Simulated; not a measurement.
# Simulated STM of honeycomb BAs on Ag(111)

Aim: Tersoff-Hamann images and vacuum spectra of honeycomb BAs on Ag(111).

Calculated with an electronic-structure code; plane-wave DFT, PBE-D3(BJ), built-in PAW, in the first sound run; inputs show where later runs differ.

This is a report of a sequence of runs, with most program output left out.

## Step 1: The starting structure

The cell holds 22 atoms: 16 Ag, 3 As and 3 B. Its edges and angles: a = 5.872 Å, b = 5.872 Å, c = 27.084 Å, α = 90.0°, β = 90.0°, γ = 120.0°. Vacuum lies along c.

## Step 2: Relaxation

The structure is relaxed first, because levels and dipoles at a surface follow the positions of the outer atoms.

File input.yaml:

```yaml
crystal:
  lattice:
    - [5.8716522377, 0.0, 0.0]
    - [-2.9358261188, 5.085, 0.0]
    - [0.0, 0.0, 27.084087803]
  atoms:
    - { symbol: Ag, position: [0.0, 0.0, 0.3138374112] }
    - { symbol: Ag, position: [0.0, 0.5, 0.3138374112] }
    - { symbol: Ag, position: [0.5, 0.0, 0.3138374112] }
    - { symbol: Ag, position: [0.5, 0.5, 0.3138374112] }
    - { symbol: Ag, position: [0.33333333, 0.16666667, 0.4010237554] }
    - { symbol: Ag, position: [0.33333333, 0.66666667, 0.4010237554] }
    - { symbol: Ag, position: [0.83333333, 0.16666667, 0.4010237554] }
    - { symbol: Ag, position: [0.83333333, 0.66666667, 0.4010237554] }
    - { symbol: Ag, position: [0.16666667, 0.33333333, 0.4882100995] }
    - { symbol: Ag, position: [0.16666667, 0.83333333, 0.4882100995] }
    - { symbol: Ag, position: [0.66666667, 0.33333333, 0.4882100995] }
    - { symbol: Ag, position: [0.66666667, 0.83333333, 0.4882100995] }
    - { symbol: Ag, position: [0.0, 0.0, 0.5753964437] }
    - { symbol: Ag, position: [0.0, 0.5, 0.5753964437] }
    - { symbol: Ag, position: [0.5, 0.0, 0.5753964437] }
    - { symbol: Ag, position: [0.5, 0.5, 0.5753964437] }
    - { symbol: As, position: [0.5, 0.5, 0.6861625888] }
    - { symbol: As, position: [0.83333333, 0.16666667, 0.6861625888] }
    - { symbol: As, position: [0.16666667, 0.83333334, 0.6861625888] }
    - { symbol: B, position: [0.5, 0.83333334, 0.6861625888] }
    - { symbol: B, position: [0.83333333, 0.5, 0.6861625888] }
    - { symbol: B, position: [0.16666667, 0.16666667, 0.6861625888] }
kpoints:
  mp_grid: { grid: [6, 6, 1] }
hamiltonian:
  xc: pbe
  dispersion: d3bj
scf:
  occupations: { method: fermi_dirac, width: 0.1 }
  convergence: { dr2_threshold: 1.0e-08 }
efield:
  axis: 3
  dipole_correction: true
  ramp_position: 0.97
  ramp_width: 0.06
relax:
  f_tol: 0.015
  max_steps: 90
  constraints: [{ sites: [0, 1, 2, 3, 4, 5, 6, 7] }]
output:
  write_potential: true
  write_density: true
  volumetric_format: npy
```

The run is started by

```console
dft run input.yaml --threads 4 --pin off --max-ram 12288MiB --backend cpu --events-out ev --progress --plain --runs-dir out
```

The job ended after 4.1 min (4 threads of Intel Xeon Platinum 8488C (Sapphire Rapids), shared host; peak memory 3.7 GiB).

The steps of the relaxation:

| step | energy less that of the first step (eV) | largest force component (eV/Å) |
| --- | --- | --- |
| 1 | 0.0000 | 0.2420 |
| 2 | -0.1623 | 0.1801 |
| 3 | -0.2875 | 0.2385 |
| 4 | -0.4487 | 0.3266 |
| 5 | -0.5823 | 0.2771 |
| 6 | -0.6845 | 0.2076 |
| 7 | -0.6360 | 0.8158 |
| 8 | -0.6989 | 0.0362 |
| 9 | -0.6991 | 0.0218 |
| 10 | -0.6994 | 0.0081 |

Relaxation step 7 was tried and not accepted.

The run keeps the 3 symmetry operations that it works with, so distortions that break them were not tested.

The atoms that moved most (Å):

```
atom      dx      dy      dz  length
 B20   0.029  -0.046  -0.955   0.956
 B21  -0.054  -0.002  -0.955   0.956
 B22   0.026   0.048  -0.955   0.956
As19   0.000   0.000  -0.602   0.602
As18   0.000   0.000  -0.591   0.591
As17   0.000   0.000  -0.224   0.224
Ag15   0.034  -0.063  -0.124   0.143
Ag13   0.037   0.060  -0.124   0.143
```

Numbers from this step:

- energy at zero smearing: -136489.9146 eV
- work function, upper face: 4.163 eV
- work function, lower face: 4.419 eV
- dipole along the normal: 0.04220 e·Å
- step between the vacuum levels: -0.2558 eV

The relaxation took 10 steps and lowered the energy by 0.70 eV; the largest force on the free atoms ends at 0.0081 eV/Å.

The work function of the upper face is 4.16 eV.

## Step 3: Images and spectra

This step: plane-wave DFT, PBE-D3(BJ), built-in PAW; Tersoff-Hamann images.

In the Tersoff-Hamann model the current follows the density of the states between the Fermi level and the bias, at the tip's place. That density is a faint tail, so the mesh is dense, empty bands are added and converged tightly, and narrow windows give the spectrum.

File input.yaml:

```yaml
crystal:
  lattice:
    - [5.8716522377, 0.0, 0.0]
    - [-2.9358261188, 5.085, 0.0]
    - [0.0, 0.0, 27.084087803]
  atoms:
    - { symbol: Ag, position: [0.0, 0.0, 0.3138374112] }
    - { symbol: Ag, position: [0.0, 0.5, 0.3138374112] }
    - { symbol: Ag, position: [0.5, 0.0, 0.3138374112] }
    - { symbol: Ag, position: [0.5, 0.5, 0.3138374112] }
    - { symbol: Ag, position: [0.3333333333, 0.1666666667, 0.4010237554] }
    - { symbol: Ag, position: [0.3333333333, 0.6666666667, 0.4010237554] }
    - { symbol: Ag, position: [0.8333333333, 0.1666666667, 0.4010237554] }
    - { symbol: Ag, position: [0.8333333333, 0.6666666667, 0.4010237554] }
    - { symbol: Ag, position: [0.1684263512, 0.3382965968, 0.486517984] }
    - { symbol: Ag, position: [0.1666666667, 0.8333333333, 0.4853609959] }
    - { symbol: Ag, position: [0.6617034032, 0.3301297543, 0.486517984] }
    - { symbol: Ag, position: [0.6698702457, 0.8315736488, 0.486517984] }
    - { symbol: Ag, position: [0.0123130128, 0.0118763799, 0.5708101541] }
    - { symbol: Ag, position: [-0.0118763799, 0.5004366329, 0.5708101541] }
    - { symbol: Ag, position: [0.4995633671, -0.0123130128, 0.5708101541] }
    - { symbol: Ag, position: [0.5, 0.5, 0.5746193129] }
    - { symbol: As, position: [0.5, 0.5, 0.677900533] }
    - { symbol: As, position: [0.8333333333, 0.1666666667, 0.6643255375] }
    - { symbol: As, position: [0.1666666667, 0.8333333333, 0.6639283593] }
    - { symbol: B, position: [0.5003160254, 0.8242178001, 0.6509082987] }
    - { symbol: B, position: [0.8239017747, 0.4996839746, 0.6509082987] }
    - { symbol: B, position: [0.1757821999, 0.1760982253, 0.6509082987] }
kpoints:
  mp_grid: { grid: [12, 12, 1] }
hamiltonian:
  xc: pbe
  dispersion: d3bj
scf:
  occupations: { method: fermi_dirac, width: 0.05 }
  convergence: { dr2_threshold: 1.0e-09 }
  n_extra_bands: 41
efield:
  axis: 3
  dipole_correction: true
  ramp_position: 0.97
  ramp_width: 0.06
output:
  band_densities:
    - { e_range: [-0.3, 0] }
    - { e_range: [-1.0, 0] }
    - { e_range: [-2.0, 0] }
    - { e_range: [0, 0.3] }
    - { e_range: [0, 1.0] }
    - { e_range: [0, 2.0] }
    - { e_range: [-2.0, -1.8] }
    - { e_range: [-1.8, -1.6] }
    - { e_range: [-1.6, -1.4] }
    - { e_range: [-1.4, -1.2] }
    - { e_range: [-1.2, -1.0] }
    - { e_range: [-1.0, -0.8] }
    - { e_range: [-0.8, -0.6] }
    - { e_range: [-0.6, -0.4] }
    - { e_range: [-0.4, -0.2] }
    - { e_range: [-0.2, 0.0] }
    - { e_range: [0.0, 0.2] }
    - { e_range: [0.2, 0.4] }
    - { e_range: [0.4, 0.6] }
    - { e_range: [0.6, 0.8] }
    - { e_range: [0.8, 1.0] }
    - { e_range: [1.0, 1.2] }
    - { e_range: [1.2, 1.4] }
    - { e_range: [1.4, 1.6] }
    - { e_range: [1.6, 1.8] }
    - { e_range: [1.8, 2.0] }
  band_residual_tolerance: 0.0001
  dos: { projected: true, e_range: [-5, 4] }
  write_potential: true
  write_density: true
  volumetric_format: npy
```

Elapsed: 2.3 min, on 4 threads; peak memory 6.6 GiB.

This step gave:

```yaml
energy_at_zero_smearing: -136489.9536 eV
work_function_upper_face: 4.157 eV
work_function_lower_face: 4.408 eV
dipole_along_the_normal: 0.04146 e·Å
decay_constant_at_minus_0p3_v: 1.155 Å⁻¹
decay_constant_at_minus_1_v: 1.213 Å⁻¹
decay_constant_at_minus_2_v: 1.256 Å⁻¹
decay_constant_at_plus_0p3_v: 1.145 Å⁻¹
decay_constant_at_plus_1_v: 1.056 Å⁻¹
decay_constant_at_plus_2_v: 0.8303 Å⁻¹
step_between_the_vacuum_levels: -0.2513 eV
```

Tip height over the top atom over a1 and a2. Constant current at the density 1.476e-04 e/Å^3, sample bias +0.3 V.

Ten even steps from '0' (2.02 Å) to '9' (2.96 Å):
```
12455554210123343211
34556554200012332111
45566553200022332112
45666543101234433223
45555432224556543333
45554332356777654333
34443334578888764223
22322346789998753212
11112357899998752000
11113468999998641000
11123578999987520011
32234678999875321223
43334578888764223344
44323567776543334555
43222455654333445665
43101234433223456665
32000223321124566665
21001233211134566654
10023333211134555543
11234444311123444431
```
Columns: a1 from 0 to 0.95; rows upwards: a2 from 0 to 0.95.

Tip height over the top atom over a1 and a2. Constant current at the density 4.414e-06 e/Å^3, sample bias -0.3 V.

Ten even steps from '0' (3.77 Å) to '9' (4.36 Å):
```
00000000000001111100
00000000000112222110
00000000011233333211
00000001123445543321
00000012345666654321
00000123466777765321
00001235678888765321
00012356789998764310
00013467899998764210
00123578999998653100
00134678999987642100
01235678999876431000
01235678888765321000
11234667777653211000
11234566665432110001
11123445543321111110
00112333332110001100
00011222211000001000
00001111100000001000
00000000000000111000
```
Columns: a1 from 0 to 0.95; rows upwards: a2 from 0 to 0.95.

Tip height over the top atom over a1 and a2. Constant current at the density 3.182e-04 e/Å^3, sample bias -1 V.

Values in Å, 12 rows by 16 columns, each cell a mean:
```
2.19 2.29 2.38 2.42 2.41 2.35 2.26 2.15 2.11 2.16 2.23 2.28 2.27 2.22 2.15 2.12
2.30 2.39 2.45 2.46 2.42 2.33 2.23 2.15 2.17 2.26 2.33 2.35 2.31 2.22 2.16 2.18
2.35 2.42 2.45 2.43 2.36 2.27 2.24 2.30 2.44 2.54 2.58 2.56 2.47 2.34 2.24 2.26
2.32 2.35 2.35 2.31 2.27 2.33 2.47 2.64 2.77 2.82 2.81 2.75 2.60 2.42 2.28 2.26
2.22 2.22 2.21 2.21 2.34 2.54 2.72 2.86 2.94 2.95 2.90 2.80 2.60 2.38 2.22 2.18
2.13 2.12 2.14 2.26 2.52 2.73 2.88 2.97 3.01 2.98 2.90 2.75 2.50 2.26 2.13 2.12
2.18 2.17 2.23 2.41 2.66 2.82 2.93 2.98 2.97 2.90 2.77 2.58 2.32 2.19 2.17 2.19
2.29 2.26 2.30 2.45 2.66 2.79 2.86 2.88 2.83 2.71 2.55 2.37 2.26 2.28 2.31 2.32
2.35 2.28 2.28 2.40 2.56 2.66 2.70 2.68 2.58 2.45 2.32 2.29 2.35 2.41 2.44 2.42
2.31 2.21 2.18 2.24 2.35 2.41 2.41 2.36 2.25 2.21 2.25 2.35 2.45 2.49 2.48 2.42
2.21 2.13 2.13 2.19 2.25 2.27 2.23 2.17 2.12 2.18 2.29 2.39 2.46 2.46 2.42 2.34
2.13 2.15 2.22 2.28 2.32 2.29 2.23 2.15 2.12 2.19 2.28 2.36 2.39 2.37 2.30 2.21
```
Columns: a1 from 0 to 0.95; rows upwards: a2 from 0 to 0.95.

Tip height over the top atom over a1 and a2. Constant current at the density 5.684e-04 e/Å^3, sample bias -2 V.

Ten even steps from '_' (2.08 Å) to '@' (3.01 Å):
```
__..::--------::..______..::::::....____
..::--====----::..______....::....______
::----======--::..____..::::::::..____..
::--======--::......::--======--::......
::--==----::::..::--==++****++==--::..::
::------::::..::==++**######**++==::..::
::::::::....::==**##%%%%%%%%##**==::....
..........::==**##%%@@@@@@%%##**==::....
________..--++##%%@@@@@@@@%%##++--..____
________::==**%%@@@@@@@@@@%%**==::______
______..--++##%%@@@@@@@@%%##++--..______
......::==**##%%@@@@@@%%##**==::........
::....::==**##%%%%%%%%##**==::..::::::::
--::::::==++**######**++==::::::--------
--::..::--==++****++==--::..::----====--
--::....::--======--::......----======--
::..____..::::::::..____..::--========--
..______..........______..::--======--::
______....::::....______..::--------::..
____..::::::::::..______..::------::..__
```
Columns: a1 from 0 to 0.95; rows upwards: a2 from 0 to 0.95.

Density over a1 and a2. Constant height 4 Å over the top atom, sample bias +2 V.

Ten even steps from '0' (1.95 × 1e-4 e/Å³) to '9' (2.46 × 1e-4 e/Å³):
```
00112211000001111100
01122211000001111100
11222210000011221100
12222210001122222111
12222111112334332111
11111111234555432111
01111112356776542110
00001124578887532100
00001235789987531000
00012346899986421000
00112357899875310000
11122457888753210000
11122356776542111111
21112345554322111222
21111233433221122222
11001122222111223332
10000111111111223322
00000111100011223221
00000111000001222210
00001111000001122110
```
Columns: a1 from 0 to 0.95; rows upwards: a2 from 0 to 0.95.

Table of local density of states 4 A over the top atom by energy, zero at the Fermi level; values in e/(Å³ eV):

| energy (eV) | mean over the cell | over As (atom 17) | over B (atom 20) |
| --- | --- | --- | --- |
| -1.90 | 4.7e-6 | 1.4e-5 | 3.9e-6 |
| -1.70 | 3.8e-6 | 9.2e-6 | 3.2e-6 |
| -1.50 | 4.5e-6 | 1.5e-5 | 3.8e-6 |
| -1.30 | 3.9e-6 | 7.6e-6 | 3.4e-6 |
| -1.10 | 6.3e-6 | 1.9e-5 | 5.5e-6 |
| -0.90 | 5.1e-6 | 1.4e-5 | 4.2e-6 |
| -0.70 | 7.6e-6 | 2.1e-5 | 6.3e-6 |
| -0.50 | 5.7e-6 | 1.5e-5 | 4.5e-6 |
| -0.30 | 8.6e-6 | 1.9e-5 | 7.4e-6 |
| -0.10 | 1.5e-5 | 4.1e-5 | 1.3e-5 |
| 0.10 | 1.8e-5 | 4.0e-5 | 1.5e-5 |
| 0.30 | 8.2e-6 | 1.2e-5 | 6.6e-6 |
| 0.50 | 1.7e-5 | 2.2e-5 | 1.6e-5 |
| 0.70 | 1.8e-5 | 2.0e-5 | 1.7e-5 |
| 0.90 | 5.0e-5 | 1.2e-4 | 4.5e-5 |
| 1.10 | 3.6e-5 | 5.0e-5 | 3.1e-5 |
| 1.30 | 2.0e-5 | 1.0e-5 | 1.7e-5 |
| 1.50 | 2.5e-4 | 2.6e-4 | 2.4e-4 |
| 1.70 | 3.1e-4 | 3.4e-4 | 3.0e-4 |
| 1.90 | 3.1e-4 | 3.6e-4 | 3.0e-4 |

States from -0.3 to 0 eV. Planar mean of the window's density against height over the top atom:

| height over the top atom (Å) | planar mean of the window's density (e/Å³) |
| --- | --- |
| 1.50 | 0.00129 |
| 1.75 | 7.5e-4 |
| 2.00 | 4.3e-4 |
| 2.25 | 2.5e-4 |
| 2.50 | 1.4e-4 |
| 2.75 | 7.9e-5 |
| 3.00 | 4.4e-5 |
| 3.25 | 2.5e-5 |
| 3.50 | 1.4e-5 |
| 3.75 | 7.9e-6 |
| 4.00 | 4.4e-6 |
| 4.25 | 2.5e-6 |
| 4.50 | 1.4e-6 |
| 4.75 | 7.8e-7 |
| 5.00 | 4.4e-7 |
| 5.25 | 2.5e-7 |
| 5.50 | 1.4e-7 |
| 5.75 | 7.9e-8 |
| 6.00 | 4.4e-8 |
| 6.25 | 2.5e-8 |
| 6.50 | 1.4e-8 |
| 6.75 | 7.7e-9 |
| 7.00 | 4.1e-9 |

Projected DOS per atom over height of the atomic layer and energy from the Fermi level. Layers: Ag4 Ag4 Ag4 Ag4 B3As2 As from below.

Ten even steps from '_' (0.05 states/eV) to '@' (4.65 states/eV), each cell a mean:
```
____________
____________
____________
____________
________..__
____________
____________
____________
____________
____________
____________
____________
____________
____________
__________..
__________..
::::....__..
%%%%##--____
@@++##++__..
##==****____
%%##****__..
++**####____
```
Columns: height of the atomic layer (Å) from 8.5 to 18.4 (not evenly spaced); rows upwards: energy from the Fermi level (eV) from -4.97 to 3.92.

Band density in the ca plane at fractional y = 0.500, with atoms of Ag and As and B within 0.2 Å of it.

Values in units of 1e-2 Å⁻³, 9 rows by 16 columns, each cell a mean:
```
0.9 0.4 0.5 0.4 0.3 0.3 0.9 1.5 0.8 0.5 0.3 0.0 0.0 0.0 0.0 0.0
0.4 0.4 0.4 0.5 0.3 0.3 0.4 0.4 1.7 1.1 0.3 0.0 0.0 0.0 0.0 0.0
0.4 0.4 0.4 0.4 0.3 0.2 0.3 0.4 0.8 0.7 0.3 0.2 0.0 0.0 0.0 0.0
0.5 0.3 0.3 0.3 0.3 0.2 0.7 1.0 0.3 0.5 1.6 0.7 0.1 0.0 0.0 0.0
1.2 0.2 0.2 0.3 0.3 0.2 1.8 2.4 0.3 0.4 1.9 1.0 0.1 0.0 0.0 0.0
0.4 0.3 0.4 0.4 0.3 0.2 0.5 0.4 0.2 0.3 1.2 0.5 0.0 0.0 0.0 0.0
0.4 0.4 0.4 0.5 0.4 0.3 0.3 0.3 0.1 0.1 0.2 0.1 0.0 0.0 0.0 0.0
0.3 0.4 0.4 0.5 0.3 0.3 0.4 0.2 0.1 0.0 0.1 0.0 0.0 0.0 0.0 0.0
1.4 0.4 0.5 0.4 0.3 0.4 1.3 1.1 0.2 0.1 0.1 0.0 0.0 0.0 0.0 0.0
```
Columns run along c (16.0 Å, from fractional 0.32 to 0.91 of the cell), rows up along a (5.9 Å). Atoms in or near the plane, at fractional coordinates: Ag at (0.57, 0.99), Ag at (0.57, 0.50), As at (0.68, 0.50), B at (0.65, 0.82).

Band density in the ca plane at fractional y = 0.500, with atoms of Ag and As and B within 0.2 Å of it.

Values in units of 1e-2 Å⁻³, 9 rows by 16 columns, each cell a mean:
```
2.6 0.9 1.2 1.0 0.9 1.1 2.9 4.9 2.1 1.6 0.9 0.1 0.0 0.0 0.0 0.0
1.1 1.0 1.2 1.2 1.0 1.0 1.3 1.5 5.4 3.2 1.0 0.1 0.0 0.0 0.0 0.0
1.2 1.0 1.2 1.1 1.0 0.9 1.3 1.4 3.0 1.9 1.0 0.4 0.1 0.0 0.0 0.0
2.0 0.8 1.0 1.0 0.9 0.9 2.1 2.7 0.9 1.3 4.1 1.7 0.1 0.0 0.0 0.0
4.2 0.8 1.0 0.9 0.8 0.9 4.8 6.6 0.8 1.1 4.7 2.4 0.2 0.0 0.0 0.0
1.4 0.9 1.0 1.0 1.0 1.0 1.8 1.3 0.6 0.8 3.1 1.2 0.1 0.0 0.0 0.0
1.2 1.0 1.1 1.1 1.3 1.1 1.6 1.2 0.5 0.2 0.4 0.3 0.0 0.0 0.0 0.0
1.2 1.0 1.1 1.1 1.1 1.2 1.6 0.9 0.4 0.1 0.2 0.1 0.0 0.0 0.0 0.0
3.9 0.8 1.1 1.0 0.9 1.3 4.5 3.5 0.5 0.3 0.4 0.1 0.0 0.0 0.0 0.0
```
Columns run along c (16.0 Å, from fractional 0.32 to 0.91 of the cell), rows up along a (5.9 Å). Atoms in or near the plane, at fractional coordinates: Ag at (0.57, 0.99), Ag at (0.57, 0.50), As at (0.68, 0.50), B at (0.65, 0.82).

Band density in the ca plane at fractional y = 0.500, with atoms of Ag and As and B within 0.2 Å of it.

Ten even steps from '0' (-0.04 Å⁻³) to '9' (0.27 Å⁻³), each cell a mean:
```
11111111111122368421222211111111111111111111
11122111111122233212332221111111111111111111
11222221222111222123432321111111111111111111
11222222222111222223443221111111111111111111
11222221222112211122343222211111111111111111
11222211111122212211233223321111111111111111
11111111111122335421232225532111111111111111
11111111111123589831232104742111111111111111
11111111111123467521222115632111111111111111
11121111111122233211122224421111111111111111
11222211222122222111111122221111111111111111
11222222222222221111111111111111111111111111
11222222222222221111111111111111111111111111
11222111222222222111111111111111111111111111
11111111112222233211111111111111111111111111
11111111111222477311111111111111111111111111
```
Columns run along c (16.0 Å, from fractional 0.36 to 0.95 of the cell), rows up along a (5.9 Å). Atoms in or near the plane, at fractional coordinates: Ag at (0.57, 0.99), Ag at (0.57, 0.50), As at (0.68, 0.50), B at (0.65, 0.82).

By hand: a state at energy E under a flat barrier decays with κ = 0.512 √(barrier in eV) Å⁻¹. For the window at +0.3 V the mean barrier is 4.16 − (+0.15) = 4.01 eV, so κ = 1.03 Å⁻¹ for states at the zone centre; the fit gives 1.15 Å⁻¹. It is larger, as for states with momentum along the surface, which decay faster.

Over the biases and setpoints the corrugation runs from 0.14 to 0.98 Å.

[end of part 1 of 2]

[Logs are printed without paths, hosts, clocks, repeated set-up lines and the standing remarks that a program may print on its own settings, such as how far it seeks lower states.]

[Hosts, paths, dates, database ids (printed as entryN), source tags and the programs' standing remarks are cut or masked in the printed files.]
